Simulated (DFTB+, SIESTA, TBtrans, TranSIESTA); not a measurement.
# Green-function transport: 1,3-benzenedithiolate between two C chains, part 2 of 5

Aim: how much does the transmission of 1,3-benzenedithiolate between two C chains hang on the level of theory, and what does each level cost? The current runs along the third cell vector; the first and last atoms are layers of the leads.

SIESTA 5.4.2, TranSIESTA 5.4.2, TBtrans 5.4.2, DFTB+ 25.1 with libNEGF and DFTB+ 25.1; PBE, numerical atomic orbitals (DZP), PseudoDojo norm-conserving files converted to PSML; other levels are named step by step (the session's first sound run).

So far. Step 2 (Bulk run of the lead): SIESTA lists orbital radii in bohr. The longest on the lead's atoms, 5.44 bohr, is 2.88 Å, so two such orbitals overlap up to 5.75 Å; the nearest atoms of layers two apart are 8.96 Å apart. The projectors of the pseudopotentials let the Hamiltonian reach a little farther than the overlap.

### Step 3. Self-consistent junction, 0 V, case PBE, DZP

This step: PBE, numerical atomic orbitals (DZP), PseudoDojo norm-conserving files converted to PSML; open system by non-equilibrium Green functions (TranSIESTA 5.4.2).

The scattering region is made self-consistent with the leads attached; the density comes from a contour in the complex plane, and the charge is free to flow in or out.

The input, DEV.fdf:

```
SystemLabel DEV
NumberOfAtoms 28
NumberOfSpecies 3
%block ChemicalSpeciesLabel
  1 6 C
  2 16 S
  3 1 H
%endblock ChemicalSpeciesLabel
LatticeConstant 1.0 Ang
%block LatticeVectors
  17.144562 0.000000 0.000000
  0.000000 9.000000 0.000000
  0.000000 0.000000 26.031878
%endblock LatticeVectors
AtomicCoordinatesFormat Ang
%block AtomicCoordinatesAndAtomicSpecies
  8.572281 4.500000 0.640000 1
  8.572281 4.500000 1.920000 1
  8.572281 4.500000 3.200000 1
  8.572281 4.500000 4.480000 1
  8.572281 4.500000 5.760000 1
  8.572281 4.500000 7.040000 1
  8.572281 4.500000 8.320000 1
  8.572281 4.500000 9.600000 1
  9.837731 5.517463 10.252613 2
  12.665041 5.517060 10.872468 3
  10.712440 5.504317 11.802863 1
  12.109577 5.510895 11.807769 1
  8.928865 5.525812 13.015932 3
  10.015659 5.508406 13.015936 1
  12.807427 5.513282 13.015949 1
  13.894562 5.520674 13.015954 3
  12.109567 5.510908 14.224122 1
  10.712430 5.504330 14.229016 1
  12.665022 5.517083 15.159428 3
  9.837706 5.517490 15.779257 2
  8.572281 4.500000 16.431878 1
  8.572281 4.500000 17.711878 1
  8.572281 4.500000 18.991878 1
  8.572281 4.500000 20.271878 1
  8.572281 4.500000 21.551878 1
  8.572281 4.500000 22.831878 1
  8.572281 4.500000 24.111878 1
  8.572281 4.500000 25.391878 1
%endblock AtomicCoordinatesAndAtomicSpecies
XC.Functional GGA
XC.Authors PBE
PAO.BasisSize DZP
PAO.EnergyShift 0.01 Ry
PAO.SplitNorm 0.15
Mesh.Cutoff 250 Ry
ElectronicTemperature 300 K
Spin non-polarized
MaxSCFIterations 200
SCF.MustConverge true
SCF.DM.Tolerance 0.002
SCF.H.Tolerance 0.03 eV
TS.SCF.DM.Tolerance 0.0001
TS.SCF.H.Tolerance 2.205e-04 Ry
SCF.Mixer.Method Pulay
SCF.Mixer.Weight 0.1
SCF.Mixer.History 10
WriteMullikenPop 1
%block kgrid.MonkhorstPack
  1 0 0 0.0
  0 1 0 0.0
  0 0 6 0.0
%endblock kgrid.MonkhorstPack
%block TS.Elecs
  Left
  Right
%endblock TS.Elecs
%block TS.Elec.Left
  HS ELEC.TSHS
  chemical-potential Left
  semi-inf-direction -A3
  electrode-position 1
  bulk true
  Eta 0.0001 eV
  Out-of-core true
  tbt.Out-of-core false
%endblock TS.Elec.Left
%block TS.Elec.Right
  HS ELEC.TSHS
  chemical-potential Right
  semi-inf-direction +A3
  electrode-position end -1
  bulk true
  Eta 0.0001 eV
  Out-of-core true
  tbt.Out-of-core false
%endblock TS.Elec.Right
%block TS.ChemPots
  Left
  Right
%endblock TS.ChemPots
%block TS.ChemPot.Left
  mu V/2
  contour.eq
    begin
      C-Left
      T-Left
    end
%endblock TS.ChemPot.Left
%block TS.Contour.C-Left
  part circle
  from -40.0 eV + V/2 to -10 kT + V/2
  points 25
  method g-legendre
%endblock TS.Contour.C-Left
%block TS.Contour.T-Left
  part tail
  from prev to inf
  points 10
  method g-fermi
%endblock TS.Contour.T-Left
%block TS.ChemPot.Right
  mu -V/2
  contour.eq
    begin
      C-Right
      T-Right
    end
%endblock TS.ChemPot.Right
%block TS.Contour.C-Right
  part circle
  from -40.0 eV - V/2 to -10 kT - V/2
  points 25
  method g-legendre
%endblock TS.Contour.C-Right
%block TS.Contour.T-Right
  part tail
  from prev to inf
  points 10
  method g-fermi
%endblock TS.Contour.T-Right
TS.Elecs.Neglect.Principal true
TS.Contours.Eq.Pole 2.5 eV
%block TS.Contours.nEq
  neq
%endblock TS.Contours.nEq
%block TS.Contour.nEq.neq
  part line
  from -|V|/2 - 5 kT to |V|/2 + 5 kT
  delta 0.02 eV
  method mid-rule
%endblock TS.Contour.nEq.neq
Diag.ParallelOverK true
SaveElectrostaticPotential true
DM.UseSaveDM true
SolutionMethod transiesta
TS.Voltage 0 eV
TS.SCF.dQ.Converge false
TS.Contours.nEq.Eta 0.005 eV
```

Run with:

```console
OMP_NUM_THREADS=1 siesta DEV.fdf > dzp.scf0.out
```

Output:

```text
[set-up: chosen lines alone; mixer, timer, moment and ruler lines and repeats of a warning are left out throughout]
                           *  WELCOME TO SIESTA  *
reinit: Reading from file DEV.fdf
reinit: System Label: DEV
# WARNING: This information might be incomplete!
siesta: System type = chain
initatomlists: Number of atoms, orbitals, and projectors:     28   332   232
redata: Spin configuration                          = none
redata: Mesh Cutoff                                 =   250.0000 Ry
redata: Max. number of SCF Iter                     =      200
Total number of electrons:   104.000000
siesta: k-grid: Number of k-points = 4
ts: Voltage                                         =    0.0000 Volts
ts: Electronic temperature                          =  300.000000 K
ts: Solution method                                 =    BTD
ts:           >> Electrodes <<
ts: >> Left
ts:   Semi-infinite direction for electrode         = negative wrt. E3
ts:   Chemical shift                                =    0.000000 eV
ts:   Electronic temperature                        =  300.000000 K
ts:   Bulk H, S in electrode region                 =    T
ts: >> Right
ts:   Semi-infinite direction for electrode         = positive wrt. E3
ts:   Chemical shift                                =    0.000000 eV
ts:   Electronic temperature                        =  300.000000 K
ts:   Bulk H, S in electrode region                 =    T
ts:            >> Residual contour <<
ts:    Number of poles                              =   16
ts:          >> Equilibrium contour <<
 Left principal cell is perfect!
 Right principal cell is perfect!
Attempting to read DM, EDM from TSDE file... Failed...
Attempting to read DM from file... Failed...
transiesta: Initialization run using siesta
InitMesh: MESH = 180 x 90 x 250 = 4050000
InitMesh: Mesh cutoff (required, used) =   250.000   254.901 Ry
[...]
iscf     Eharris(eV)        E_KS(eV)     FreeEng(eV)     dDmax    Ef(eV) dHmax(eV)
   scf:    1    -4200.207432    -4217.086211    -4217.129135  1.934250 -5.749960 15.160265
   scf:    2    -4235.921546    -4234.062111    -4234.065194  0.306828 -5.942892  6.782254
   scf:    3    -4236.065066    -4235.164543    -4235.167799  0.014143 -5.767694  4.961124
   scf:    4    -4237.667896    -4236.740193    -4236.744717  0.050597 -5.230256  1.819615
   scf:    5    -4237.107004    -4236.986870    -4236.994908  0.035317 -4.888107  1.046492
   scf:    6    -4237.124814    -4237.084521    -4237.098156  0.013713 -4.705946  0.448326
   scf:    7    -4237.104748    -4237.099857    -4237.114782  0.004842 -4.675286  0.099477
   scf:    8    -4237.099504    -4237.100786    -4237.115642  0.002662 -4.677727  0.127257
   scf:    9    -4237.102539    -4237.101999    -4237.116867  0.001195 -4.676380  0.042167
   scf:   10    -4237.102455    -4237.102289    -4237.117355  0.001729 -4.681592  0.007598
SCF Convergence by DM+H criterion
max |DM_out - DM_in|         :     0.0017293852
max |H_out - H_in|      (eV) :     0.0075983266
SCF cycle converged after 10 iterations
[...]
*  WELCOME TO TRANSIESTA  *
[...]
transiesta: Charge distribution, target =    104.00000
Total charge                  [Q]  :    104.00000
Device                        [D]  :     54.33647
Left                          [E1] :    22.47148
Left                 / device [C1] :     1.56173
Right                         [E2] :    22.47157
Right                / device [C2] :     1.56173
Other                         [O]  :      1.59702
Excess charge                [dQ]  :  9.94760E-14
ts-q:         D        E1        C1        E2        C2         dQ
ts-q:    54.542    22.471     1.535    22.472     1.534  0.151E+00
[...]
iscf     Eharris(eV)        E_KS(eV)     FreeEng(eV)     dDmax    Ef(eV) dHmax(eV)
ts-scf:    1    -5471.140502    -5469.605923    -5469.605923  0.166986 -4.681592  1.498781
ts-q:    54.096    22.471     1.436    22.472     1.445 -0.483E+00
ts-scf:    2    -5449.106297    -5459.952969    -5459.952969  0.212825 -4.681592  3.030010
ts-q:    54.325    22.471     1.561    22.472     1.559 -0.145E-01
ts-scf:    3    -5475.673438    -5468.030633    -5468.030633  0.170551 -4.681592  0.249833
ts-q:    54.290    22.471     1.551    22.472     1.555 -0.636E-01
ts-scf:    4    -5466.125780    -5467.088572    -5467.088572  0.033816 -4.681592  0.399409
ts-q:    54.309    22.471     1.569    22.472     1.554 -0.278E-01
ts-scf:    5    -5468.047839    -5467.569929    -5467.569929  0.025320 -4.681592  0.391137
ts-q:    54.316    22.471     1.564    22.472     1.564 -0.163E-01
ts-scf:    6    -5467.909427    -5467.741020    -5467.741020  0.015255 -4.681592  0.119442
ts-q:    54.326    22.471     1.567    22.472     1.567 -0.533E-03
ts-scf:    7    -5468.170539    -5467.955370    -5467.955370  0.007071 -4.681592  0.020087
ts-q:    54.320    22.471     1.564    22.472     1.564 -0.112E-01
ts-scf:    8    -5467.573155    -5467.765099    -5467.765099  0.004601 -4.681592  0.061655
ts-q:    54.337    22.471     1.572    22.472     1.571  0.197E-01
ts-scf:    9    -5468.857089    -5468.310735    -5468.310735  0.010895 -4.681592  0.159165
ts-q:    54.327    22.471     1.566    22.472     1.566 -0.263E-03
ts-scf:   10    -5467.619958    -5467.966986    -5467.966986  0.006793 -4.681592  0.020625
ts-q:    54.321    22.471     1.564    22.472     1.564 -0.103E-01
ts-scf:   11    -5467.633028    -5467.800729    -5467.800729  0.003483 -4.681592  0.050858
ts-q:    54.326    22.471     1.566    22.472     1.566 -0.191E-02
ts-scf:   12    -5468.086016    -5467.942983    -5467.942983  0.002889 -4.681592  0.008514
ts-q:    54.325    22.471     1.566    22.472     1.566 -0.315E-02
ts-scf:   13    -5467.901310    -5467.922220    -5467.922220  0.000423 -4.681592  0.000952
ts-q:    54.325    22.471     1.566    22.472     1.566 -0.316E-02
ts-scf:   14    -5467.920745    -5467.921483    -5467.921483  0.000053 -4.681592  0.000260
SCF Convergence by DM+H criterion
max |DM_out - DM_in|         :     0.0000531770
max |H_out - H_in|      (eV) :     0.0002599748
     Q(TS) - Q(dev)          :    -0.0031590507
SCF cycle converged after 14 iterations
[...]
siesta: E_KS(eV) =            -4237.1706
[...]
Max    3.270125    constrained
[...]
Max    3.270125    constrained
[...]
transiesta: Charge distribution, target =    104.00000
Total charge                  [Q]  :    103.99684
Device                        [D]  :     54.32531
Left                          [E1] :    22.47148
Left                 / device [C1] :     1.56575
Right                         [E2] :    22.47157
Right                / device [C2] :     1.56571
Other                         [O]  :      1.59702
Excess charge                [dQ]  : -3.15905E-03
[...]
siesta: Final energy (eV):
siesta:  Band Struct. =   -1328.873519
siesta:       Kinetic =    2685.025840
siesta:       Hartree =    8275.511064
siesta:         Edftu =       0.000000
siesta:       Eso     =       0.000000
siesta:    Ext. field =       0.000000
siesta:         Exch. =   -1348.603191
siesta:         Corr. =    -124.018936
siesta:     Bulk bias =       0.000000
siesta:   Exch.-corr. =   -1472.622127
siesta:  Ion-electron =  -18976.588639
siesta:       Ion-ion =    5251.503303
siesta:       Ekinion =       0.000000
siesta: D3 dispersion =       0.000000
siesta:         Total =   -4237.170559
ts:         E-dN  =       0.000000
ts:     Band Stru =    -735.008549
ts:       Kinetic =    1392.707872
ts:      Ion-elec =  -18915.021595
ts:         Total =   -5467.921483
siesta:         Fermi =      -4.681592
siesta: Atomic forces (eV/Ang):
siesta:      1   -0.000061   -0.000112    1.678932
siesta:      2   -0.002558   -0.001004   -1.702301
siesta:      3    0.002389    0.001546    1.777907
siesta:      4    0.024101    0.009334   -1.828610
siesta:      5   -0.046467   -0.045947    1.746349
siesta:      6   -0.233155   -0.118509   -1.564933
siesta:      7   -0.544340   -0.027835    0.260086
siesta:      8    1.298014   -0.043833    3.270125
siesta:      9    0.907324    1.351933   -1.693364
siesta:     10    0.300663   -0.089218   -0.750607
siesta:     11   -1.892426   -1.148589    0.342841
siesta:     12    0.410084   -0.030012   -0.600718
siesta:     13   -0.792237   -0.073369   -0.000003
siesta:     14   -0.055952    0.008659    0.000046
siesta:     15   -0.358479    0.342103   -0.000046
siesta:     16    0.759045    0.007894    0.000001
siesta:     17    0.410050   -0.030006    0.600748
siesta:     18   -1.892403   -1.148625   -0.342881
siesta:     19    0.300662   -0.089209    0.750626
siesta:     20    0.907247    1.351987    1.693333
siesta:     21    1.298039   -0.043848   -3.270094
siesta:     22   -0.544337   -0.027828   -0.260201
siesta:     23   -0.233167   -0.118526    1.564428
siesta:     24   -0.046466   -0.045943   -1.746452
siesta:     25    0.024101    0.009332    1.828423
siesta:     26    0.002391    0.001547   -1.777662
siesta:     27   -0.002557   -0.001003    1.702583
siesta:     28   -0.000062   -0.000112   -1.678549
siesta: ----------------------------------------
siesta:    Tot   -0.000559    0.000806    0.000007
[...]
WARNING: BASIS_ENTHALPY and BASIS_HARRIS_ENTHALPY files are deprecated. They will be removed in future releases.
[...]
Mulliken Atomic Populations:
Atom #   charge [q] valence [e]  Species
     1    -0.003501    4.003501  C
     2    -0.004719    4.004719  C
     3    -0.004886    4.004886  C
     4    -0.008733    4.008733  C
     5    -0.016741    4.016741  C
     6    -0.014287    4.014287  C
     7     0.022796    3.977204  C
     8    -0.148402    4.148402  C
     9     0.124915    5.875085  S
    10    -0.220958    1.220958  H
    11     0.089012    3.910988  C
    12     0.200224    3.799776  C
    13    -0.218206    1.218206  H
    14     0.156926    3.843074  C
    15     0.247168    3.752832  C
    16    -0.212143    1.212143  H
    17     0.200224    3.799776  C
    18     0.089013    3.910987  C
    19    -0.220957    1.220957  H
    20     0.124914    5.875086  S
    21    -0.148396    4.148396  C
    22     0.022834    3.977166  C
    23    -0.014325    4.014325  C
    24    -0.016729    4.016729  C
    25    -0.008778    4.008778  C
    26    -0.004872    4.004872  C
    27    -0.004756    4.004756  C
    28    -0.003476    4.003476  C
--------------------
 Total     0.003159
[...]
dhscf: Vacuum level (max, mean) =    0.061141   -0.161698 eV
[...]
InitMesh               1       0.031       0.031     0.03
[...]
Job completed
Job completed
```

Wall time 1.8 min (1 MPI rank of Intel Xeon Platinum 8488C (Sapphire Rapids), shared host); peak memory 0.71 GiB.

This step gave:

- orbitals: 332
- excess charge of the open region: -0.00316 e

The open region is not held to a fixed charge; it ends 0.0032 electron under neutrality, which is small. The largest force on an atom between the electrode layers and over 3 Å from them is 2.3 eV/Å, so this geometry lies well off its minimum at this level.

(Part 2 of 5 ends here.)

[Logs are printed without paths, hosts, clocks, repeated set-up lines and the standing remarks that a program may print on its own settings, such as how far it seeks lower states.]

[Hosts, paths, dates, database ids (printed as entryN), source tags and the programs' standing remarks are cut or masked in the printed files.]

[The hand estimate by Mott's formula is printed only where it lies within 25 % of the full integral.]
